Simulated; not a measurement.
## The 1T-SiO2 monolayer between two gates

Aim: charge, voltage and capacitance of the 1T-SiO2 monolayer in a field-effect set-up.

Method: plane-wave DFT, PBE-D3(BJ), built-in PAW.

### 1. Starting point

The cell holds 3 atoms: 2 O and 1 Si. Its edges and angles: a = 2.422 Å, b = 2.422 Å, c = 34.759 Å, α = 90.0°, β = 90.0°, γ = 120.0°. Vacuum lies along c.

### 2. Relaxation

The starting cell is a guess, so the in-plane lattice and the atoms are relaxed first, with the slab cut off from its images along the normal.

File input.yaml:

```yaml
crystal:
  lattice:
    - [2.421797, 0.0, 0.0]
    - [-1.2108985, 2.0973377248, 0.0]
    - [0.0, 0.0, 34.7590400001]
  atoms:
    - { symbol: O, position: [0.6666666667, 0.3333333333, 0.4732581797] }
    - { symbol: Si, position: [0.0, 0.0, 0.5] }
    - { symbol: O, position: [0.3333333333, 0.6666666667, 0.5267418203] }
  periodic: [true, true, false]
kpoints:
  mp_grid: { grid: [18, 18, 1] }
hamiltonian:
  xc: pbe
  dispersion: d3bj
scf:
  occupations: { method: fermi_dirac, width: 0.05 }
  convergence: { dr2_threshold: 1.0e-09 }
relax:
  f_tol: 0.004
  max_steps: 90
  cell: {}
output:
  write_potential: true
  write_density: true
  volumetric_format: npy
```

Launch:

```sh
dft run input.yaml --threads 4 --pin off --max-ram 6144MiB --backend cpu --events-out ev --progress --plain --runs-dir out
```

Numbers of over 12 decimals in the logs are rounded to 6 here.

The log of the run:

```text
Warning: relax.cell: scf.convergence.dr2_threshold = 1e-9 eV is looser than the 2.13315388609e-10 eV advised for a relaxation that steers and ends on the stress (1e-10 eV for each atom of the cell: 3, times the square of relax.cell.stress_2d_tol = 0.05 N/m over 11.9 Å (the atoms' height at the walk's start and 5 Å past either face), 4.216e-2 GPa, over a crystal's default 0.05). What an SCF threshold leaves in a stress goes as its square root, and in the free energy as the threshold itself, and one threshold admits the most on a small cell: [figures from the program's tests cut] Set scf.convergence.dr2_threshold to 2.13315388609e-10 eV or tighter. [rest of the remark cut]
Engine: dft, x86_64-unknown-linux-gnu
Pseudopotentials: kind: paw
Pseudopotential: O, paw, valence charge 6, recommended cutoff 420 eV (normal), O.paw
Pseudopotential: Si, paw, valence charge 4, recommended cutoff 420 eV (normal), Si.paw
Functional definition: PBE
  parameter kappa = 0.804
  parameter beta = 0.066725
  exchange = pbe_x(kappa = kappa, mu = beta*pi^2/3)
  correlation = pbe_c(beta = beta)
Crystal: 3 atoms, lattice volume = 176.553 Å³
Basis set: ecut = 420 eV, 3351 PW (Γ), exchange–correlation on 36×36×480 points (8 copies of the dense FFT grid, shifted against one another)
Bands: 12, of which v1, the nominal top of the filled ones, is band 8 counted from 1 (7 counted from 0)
Symmetry: 12 space group operations
Space group: P-3m1 (ITA 164), of the structure as read, at distance tolerance 5.6e-5 Å
k-points: 37 of 324
Non-local potential: O, projectors of the file, l = 0: 2, l = 1: 2, l = 2: 1
Non-local potential: Si, projectors of the file, l = 0: 2, l = 1: 2, l = 2: 2
PAW form: soft (Blöchl's): semilocal exchange-correlation on the pseudo side does not see the compensation charge
PAW one-centre angular grid: O, 110 points (default); XC on 64 Gauss nodes
PAW one-centre angular grid: Si, 110 points (default); XC on 64 Gauss nodes
Initial density: superposition of atomic densities (neutral atoms: chi_scale 0, normalization atom), corrected by the library's trained network
Initial wavefunctions: pseudopotential atomic-orbital guess
Functional: x = pbe(κ = 0.804, μ = 0.219515), c = pbe(β = 0.066725)
SCF iter   1: F=—  HF=-1772.041966 eV  |F-HF|=—  |Δ(HF+E_count)|=         —  Δρ=4.70e-3  dr2=3.19e-2  ethr=1.77e-3  ⟨swp⟩=16.3  Hψ=6675  notcnv=0
preconditioner: auto → Resta (q_TF=auto, 1.829 Å⁻¹)  ε∞=1.3  [insulator: Δε(μ)=8.327 eV  Ē_g=19.830 eV  σ=0.050 eV  W_gap=1.00  n_scr=20 (ndim 8)  ℏωp=11.2 eV  f_vac=0.851  D(μ)=0.00/eV (n_scr^D=0)  ε∞_Penn≈1.3  vacuum switching on, ρ_ref=2.9e-2 e/Å³]
SCF iter   2: F=—  HF=-1772.033113 eV  |F-HF|=—  |Δ(HF+E_count)|=   8.85e-3  Δρ=1.47e-3  dr2=1.75e-3  ethr=2.00e-4  ⟨swp⟩=5.6  Hψ=1705  notcnv=0
SCF iter   3: F=—  HF=-1772.033835 eV  |F-HF|=—  |Δ(HF+E_count)|=   7.22e-4  Δρ=4.64e-4  dr2=1.71e-4  ethr=1.09e-5  ⟨swp⟩=4.1  Hψ=1225  notcnv=0
SCF iter   4: F=—  HF=-1772.034199 eV  |F-HF|=—  |Δ(HF+E_count)|=   3.63e-4  Δρ=4.50e-5  dr2=1.20e-6  ethr=1.07e-6  ⟨swp⟩=4.5  Hψ=1191  notcnv=0
SCF iter   5: F=—  HF=-1772.034228 eV  |F-HF|=—  |Δ(HF+E_count)|=   2.94e-5  Δρ=1.31e-5  dr2=1.97e-7  ethr=7.53e-9  ⟨swp⟩=4.5  Hψ=1523  notcnv=0
SCF iter   6: F=—  HF=-1772.034228 eV  |F-HF|=—  |Δ(HF+E_count)|=   5.87e-8  Δρ=4.53e-6  dr2=1.54e-8  ethr=1.23e-9  ⟨swp⟩=3.6  Hψ=1023  notcnv=0
SCF iter   7: F=-1772.034228 eV  HF=-1772.034228 eV  |F-HF|=2.42e-9  |Δ(HF+E_count)|=   2.96e-8  Δρ=5.68e-7  dr2=1.83e-10  ethr=6.25e-12  ⟨swp⟩=12.4  Hψ=4575  notcnv=0
SCF 1 converged in 7 iterations: F = -1772.034228 eV  dr2 = 1.83e-10
  greatest PAW one-centre occupation: 0.877 electrons in one spin orbital (limit 2), on the O atom at site 2 (counted from 0), in its partial waves of l = 0
relax step   1: F+E_penalty+E_count = -1772.03422810 eV  Δ(F+E_penalty+E_count) = +0.000e0 eV  max|allowed force component| = 2.401e0 eV/Å  Δτ_max = 0.0000 Å  P = +49.417 N/m  Ω = 176.553 Å³  fix = [c, alpha, beta]  reactions: c +0.000 N/m  (7 SCF iters, accepted)
Crystal: 3 atoms, lattice volume = 189.840 Å³
Basis set: ecut = 420 eV, 3711 PW (Γ), exchange–correlation on 36×36×480 points (8 copies of the dense FFT grid, shifted against one another)
Initial density: handed on by an earlier stage of this run
Initial wavefunctions: those handed on with the density
iter 1 solved again at ethr=4.43e-4 eV; its pass at ethr=3.10e-3 eV (dr2=7.08e-2 eV) is discarded
SCF iter   1: F=—  HF=-1772.924613 eV  |F-HF|=—  |Δ(HF+E_count)|=         —  Δρ=6.55e-3  dr2=7.06e-2  ethr=4.43e-4  ⟨swp⟩=2.8  Hψ=5152  notcnv=0
preconditioner: auto → Resta (q_TF=auto, 1.807 Å⁻¹)  ε∞=1.3  [insulator: Δε(μ)=8.158 eV  Ē_g=19.023 eV  σ=0.050 eV  W_gap=1.00  n_scr=18 (ndim 8)  ℏωp=10.8 eV  f_vac=0.853  D(μ)=0.00/eV (n_scr^D=0)  ε∞_Penn≈1.3  vacuum switching on, ρ_ref=2.6e-2 e/Å³]
SCF iter   2: F=—  HF=-1772.900107 eV  |F-HF|=—  |Δ(HF+E_count)|=   2.45e-2  Δρ=1.95e-3  dr2=3.85e-3  ethr=4.41e-4  ⟨swp⟩=4.5  Hψ=1317  notcnv=0
SCF iter   3: F=—  HF=-1772.899048 eV  |F-HF|=—  |Δ(HF+E_count)|=   1.06e-3  Δρ=8.17e-4  dr2=6.40e-4  ethr=2.40e-5  ⟨swp⟩=3.8  Hψ=1157  notcnv=0  defer=1
SCF iter   4: F=—  HF=-1772.898996 eV  |F-HF|=—  |Δ(HF+E_count)|=   5.20e-5  Δρ=1.91e-4  dr2=2.76e-5  ethr=4.00e-6  ⟨swp⟩=3.1  Hψ=874  notcnv=0
SCF iter   5: F=—  HF=-1772.899029 eV  |F-HF|=—  |Δ(HF+E_count)|=   3.34e-5  Δρ=2.73e-5  dr2=6.86e-7  ethr=1.72e-7  ⟨swp⟩=3.7  Hψ=1080  notcnv=0
SCF iter   6: F=—  HF=-1772.899024 eV  |F-HF|=—  |Δ(HF+E_count)|=   5.29e-6  Δρ=6.15e-6  dr2=4.30e-8  ethr=4.29e-9  ⟨swp⟩=3.6  Hψ=1103  notcnv=0
SCF iter   7: F=-1772.899024 eV  HF=-1772.899024 eV  |F-HF|=3.09e-11  |Δ(HF+E_count)|=   8.11e-9  Δρ=4.05e-7  dr2=1.86e-10  ethr=6.25e-12  ⟨swp⟩=12.8  Hψ=4738  notcnv=0
SCF 2 converged in 7 iterations: F = -1772.899024 eV  dr2 = 1.86e-10
  greatest PAW one-centre occupation: 0.873 electrons in one spin orbital (limit 2), on the O atom at site 2 (counted from 0), in its partial waves of l = 0
relax step   2: F+E_penalty+E_count = -1772.89902407 eV  Δ(F+E_penalty+E_count) = -8.648e-1 eV  max|allowed force component| = 1.543e0 eV/Å  Δτ_max = 0.0078 Å  P = +27.515 N/m  Ω = 189.840 Å³  energy of the carried Pulay correction = -9.568e-3 eV  fix = [c, alpha, beta]  reactions: c +0.000 N/m  (7 SCF iters, accepted)
Crystal: 3 atoms, lattice volume = 208.225 Å³
Basis set: ecut = 420 eV, 4167 PW (Γ), exchange–correlation on 36×36×480 points (8 copies of the dense FFT grid, shifted against one another)
iter 1 solved again at ethr=7.68e-4 eV; its pass at ethr=3.10e-3 eV (dr2=1.23e-1 eV) is discarded
[...]
SCF 3 converged in 8 iterations: F = -1773.400191 eV  dr2 = 1.54e-10
  greatest PAW one-centre occupation: 0.868 electrons in one spin orbital (limit 2), on the O atom at site 2 (counted from 0), in its partial waves of l = 0
relax step   3: F+E_penalty+E_count = -1773.40019132 eV  Δ(F+E_penalty+E_count) = -5.012e-1 eV  max|allowed force component| = 4.114e-1 eV/Å  Δτ_max = 0.0030 Å  P = +5.325 N/m  Ω = 208.225 Å³  energy of the carried Pulay correction = -2.172e-2 eV  fix = [c, alpha, beta]  reactions: c +0.000 N/m  (8 SCF iters, accepted)
[...]
relax step   4: F+E_penalty+E_count = -1773.42205651 eV  Δ(F+E_penalty+E_count) = -2.187e-2 eV  max|allowed force component| = 7.257e-2 eV/Å  Δτ_max = 0.0053 Å  P = -0.938 N/m  Ω = 214.515 Å³  energy of the carried Pulay correction = -2.562e-2 eV  fix = [c, alpha, beta]  reactions: c -0.000 N/m  (7 SCF iters, accepted)
[...]
relax step   5: F+E_penalty+E_count = -1773.42355150 eV  Δ(F+E_penalty+E_count) = -1.495e-3 eV  max|allowed force component| = 2.855e-5 eV/Å  Δτ_max = 0.0009 Å  P = -0.017 N/m  Ω = 213.543 Å³  energy of the carried Pulay correction = -2.503e-2 eV  fix = [c, alpha, beta]  reactions: c -0.000 N/m  (6 SCF iters, accepted)
[...]
relax step   6: F+E_penalty+E_count = -1773.52542035 eV  Δ(F+E_penalty+E_count) = -1.019e-1 eV  max|allowed force component| = 3.611e-2 eV/Å  Δτ_max = 0.0000 Å  P = +2.771 N/m  Ω = 213.543 Å³  fix = [c, alpha, beta]  reactions: c +0.000 N/m  stress off target by 2.77e0 N/m on what of the cell is left free  SCF on the basis re-selected at this cell (its energy is not comparable with the rows above)  (6 SCF iters)
[...]
relax step   7: F+E_penalty+E_count = -1773.53229257 eV  Δ(F+E_penalty+E_count) = -6.872e-3 eV  max|allowed force component| = 7.361e-3 eV/Å  Δτ_max = 0.0040 Å  P = +0.447 N/m  Ω = 216.826 Å³  energy of the carried Pulay correction = -2.416e-3 eV  fix = [c, alpha, beta]  reactions: c +0.000 N/m  (7 SCF iters, accepted)
[...]
relax step   8: F+E_penalty+E_count = -1773.53187391 eV  Δ(F+E_penalty+E_count) = +4.187e-4 eV  max|allowed force component| = 3.808e-2 eV/Å  Δτ_max = 0.0030 Å  P = -0.003 N/m  Ω = 217.647 Å³  energy of the carried Pulay correction = -3.068e-3 eV  fix = [c, alpha, beta]  reactions: c -0.000 N/m  (6 SCF iters, accepted)
[...]
relax step   9: F+E_penalty+E_count = -1773.53202631 eV  Δ(F+E_penalty+E_count) = -1.524e-4 eV  max|allowed force component| = 3.667e-4 eV/Å  Δτ_max = 0.0016 Å  P = +0.000 N/m  Ω = 217.533 Å³  energy of the carried Pulay correction = -2.976e-3 eV  fix = [c, alpha, beta]  reactions: c +0.000 N/m  (5 SCF iters, accepted)
iter 1 solved again at ethr=4.34e-7 eV; its pass at ethr=3.10e-3 eV (dr2=6.94e-5 eV) is discarded
SCF iter   1: F=—  HF=-1773.534458 eV  |F-HF|=—  |Δ(HF+E_count)|=         —  Δρ=8.44e-5  dr2=1.79e-6  ethr=4.34e-7  ⟨swp⟩=6.1  Hψ=8145  notcnv=0
preconditioner: auto → Resta (q_TF=auto, 1.766 Å⁻¹)  ε∞=1.3  [insulator: Δε(μ)=6.722 eV  Ē_g=17.837 eV  σ=0.050 eV  W_gap=1.00  n_scr=18 (ndim 8)  ℏωp=10.1 eV  f_vac=0.849  D(μ)=0.00/eV (n_scr^D=0)  ε∞_Penn≈1.3  vacuum switching on, ρ_ref=2.3e-2 e/Å³]
SCF iter   2: F=—  HF=-1773.534898 eV  |F-HF|=—  |Δ(HF+E_count)|=   4.40e-4  Δρ=3.94e-5  dr2=4.64e-7  ethr=1.12e-8  ⟨swp⟩=3.3  Hψ=1102  notcnv=0
SCF iter   3: F=—  HF=-1773.535077 eV  |F-HF|=—  |Δ(HF+E_count)|=   1.79e-4  Δρ=1.48e-5  dr2=7.05e-8  ethr=2.90e-9  ⟨swp⟩=3.1  Hψ=960  notcnv=0
iter 4 met the thresholds in force, and the SCF goes on: an eigenvalue changes by 5.59 meV, over its tolerance of 1.07 meV (output.eigenvalues, Limitations)
SCF iter   4: F=-1773.535130 eV  HF=-1773.535129 eV  |F-HF|=8.79e-7  |Δ(HF+E_count)|=   5.26e-5  Δρ=1.14e-6  dr2=5.71e-10  ethr=6.25e-12  ⟨swp⟩=21.5  Hψ=6249  notcnv=0
SCF iter   5: F=-1773.535130 eV  HF=-1773.535130 eV  |F-HF|=9.52e-10  |Δ(HF+E_count)|=   8.78e-7  Δρ=1.97e-7  dr2=2.56e-11  ethr=3.57e-12  ⟨swp⟩=13.5  Hψ=4192  notcnv=0
SCF 10 converged in 5 iterations: F = -1773.535130 eV  dr2 = 2.56e-11
relax step  10: F+E_penalty+E_count = -1773.53513027 eV  Δ(F+E_penalty+E_count) = -3.104e-3 eV  max|allowed force component| = 1.677e-3 eV/Å  Δτ_max = 0.0000 Å  P = +0.036 N/m  Ω = 217.533 Å³  fix = [c, alpha, beta]  reactions: c +0.000 N/m  stress off target by 3.58e-2 N/m on what of the cell is left free  SCF on the basis re-selected at this cell (its energy is not comparable with the rows above)  (5 SCF iters)
basis re-selected at this cell: Δ(F+E_penalty+E_count) = -3.104e-3 eV, ΔP = +0.036 N/m vs the last step (what re-selecting the basis moved, of the pressure what is left beyond the Pulay correction that the steps carried, after the strain that the cell walked since its last selection, with what the two solves' SCF thresholds leave and, on support functions, any second-order correction that the steps lacked; it is no m [...]
WARN: The output density's exchange-correlation potential varies sharply where the density is thin. Do not read a vacuum level from v_tot or v_xc, or from such a field of the output density. On a cell that repeats whose density bears no net charge and no dipole along the vacuum's axis use v_es (v_loc + v_h of the components); under efield.dipole_correction with no amplitude use v_es + v_field, which holds any externa [...]
SCF converged after 5 iterations
an eigenvalue changed by more than its tolerance at an iteration that met the thresholds in force, so the SCF went on 1 time: the last check found none over its tolerance
Free energy (F): -1773.535130 eV
Harris-Foulkes:  -1773.535130 eV  (|F-HF|=9.52e-10)
Internal energy: -1773.535130 eV  (E = F + TS)
E sigma→0 (E₀):  -1773.535130 eV
Fermi energy:    -5.538656 eV
--- Per-component energies (eV) ---
  E_band       = -254.586545
  E_kinetic    = 404.485328
  E_local      = -28928.180852  (includes V_loc(G=0)·N_el)
  E_nonlocal   = 117.920335
  E_hartree    = 14232.909120
  E_xc         = -205.850873
  E_vxc        = -239.503094  (∫ρ·V_xc dr)
  E_paw        = -829.851300  (= ΣΔE_a)
  E_vpaw       = -75.131659  (= ΣTr[D̂ρ^β])
  E_aug_tail   = 0.005052  (compensation charges beyond the density's cutoff)
  E_ewald      = 13435.416020
  E_disp       = -0.387961  (pairwise vdW)
  E_smearing   = -0.000000  (= −TS)
  E_closure    = -0.000000  (closes the sum)
  Σ components = -1773.535130   (vs F -1773.535130, Δ=0.00e0)
--- Forces (eV/Å), atoms counted from 1 ---
  atom   1  O      0.00000000    -0.00000000    -0.00167723
  atom   2  Si     0.00000000     0.00000000     0.00000000
  atom   3  O     -0.00000000     0.00000000     0.00167723
  max |Σ_I F_I| component: 9.25e-18 eV/Å
--- 2D stress c σ (N/m, compression-positive) ---
        0.035824       0.000000       0.000000
        0.000000       0.035824       0.000000
        0.000000       0.000000       0.000000
  P = ½ c Tr σ = 0.0358 N/m
--- Band table (eV; the first three rows and the last of 37) ---
  k-point 0: bands = [... 4 lower, -10.8919, -9.8286, -9.8286, -9.5688, -2.2746, -0.5331 (-0.5331°), -0.1778, -0.0943]
  k-point 1: bands = [... 4 lower, -10.9758, -10.0088, -9.8186, -9.4259, -2.0743, -0.4124 (-0.4125°), -0.0505, -0.0091]
  k-point 2: bands = [... 4 lower, -11.1921, -10.4769, -9.8114, -9.2086, -1.5597 (-1.5597°), -0.1296 (-0.1297°), 0.2343, 0.3434]
  k-point 36: bands = [... 4 lower, -14.5050, -12.8985, -9.6008, -9.6008, 1.6984, 5.0420, 5.0516, 5.0516]
  ° read free of the cell's end (the report's vacuum.weakly_bound_levels)
--- Relaxed structure (8 steps of the walk, 8 accepted, 2 SCFs on fresh bases) ---
  F+E_penalty+E_count = -1773.53513027 eV   max|allowed force component| = 1.677e-3 eV/Å   (the final SCF, on the basis selected at the relaxed cell)
  cell:  # Å, volume = 217.5329 Å³
    - [2.688210, 0, 0.0]
    - [-1.344105, 2.328059, 0.0]
    - [0.0, 0.0, 34.7590400001]
  atoms:
    - { symbol: O, position: [0.666667, 0.333333, 0.473600] }
    - { symbol: Si, position: [0, 0, 0.5] }
    - { symbol: O, position: [0.333333, 0.666667, 0.526400] }
```

Run time: 14 s. Hardware: 4 threads of Intel Xeon Platinum 8488C (Sapphire Rapids), shared host; peak memory 0.59 GiB.

Relaxation path:

```tsv
step	energy less that of the first step (eV)	largest force component (eV/Å)	volume (Å³)
1	0.0000	2.4012	176.55
2	-0.8648	1.5433	189.84
3	-1.3660	0.4114	208.23
4	-1.3878	0.0726	214.52
5	-1.3893	0.0000	213.54
6*	-1.4912	0.0361	213.54
7	-1.4981	0.0074	216.83
8	-1.4976	0.0381	217.65
9	-1.4978	0.0004	217.53
10*	-1.5009	0.0017	217.53
```

Relaxation steps marked * repeat the geometry before them on a plane-wave basis chosen anew for their cell, so energy and pressure can jump there.

The run keeps the 12 symmetry operations that it works with, so distortions that break them were not tested.

```tsv
cell as run	before	after	change
a (Å)	2.422	2.688	+11.0 %
b (Å)	2.422	2.688	+11.0 %
```

The atoms that moved most (Å, along periodic axes as changes of fractional coordinates times the final cell, across vacuum about the mean position):

```tsv
atom	dx	dy	dz	length
O3	0.000	0.000	-0.012	0.012
O1	0.000	0.000	0.012	0.012
```

Final coordinates:

```xyz
3
Lattice="2.6882 0.0000 0.0000 -1.3441 2.3281 0.0000 0.0000 0.0000 34.7590" Properties=species:S:1:pos:R:3
O     1.3441    0.7760   16.4619
Si    0.0000    0.0000   17.3795
O     0.0000    1.5520   18.2972
```

Numbers from this step:

```
gap on the k-mesh : 6.721 eV
```

The lattice constant a goes from 2.422 to 2.688 Å.

(Part 1 of 4 ends here.)

[Logs are printed without paths, hosts, clocks, repeated set-up lines and the standing remarks that a program may print on its own settings, such as how far it seeks lower states.]

[Hosts, paths, dates, database ids (printed as entryN), source tags and the programs' standing remarks are cut or masked in the printed files.]

[Maps of the electrostatic potential energy from the program leave out the sawtooth potential of an applied field or a dipole correction, so their vacuum need not be flat; planar profiles and work functions include it.]
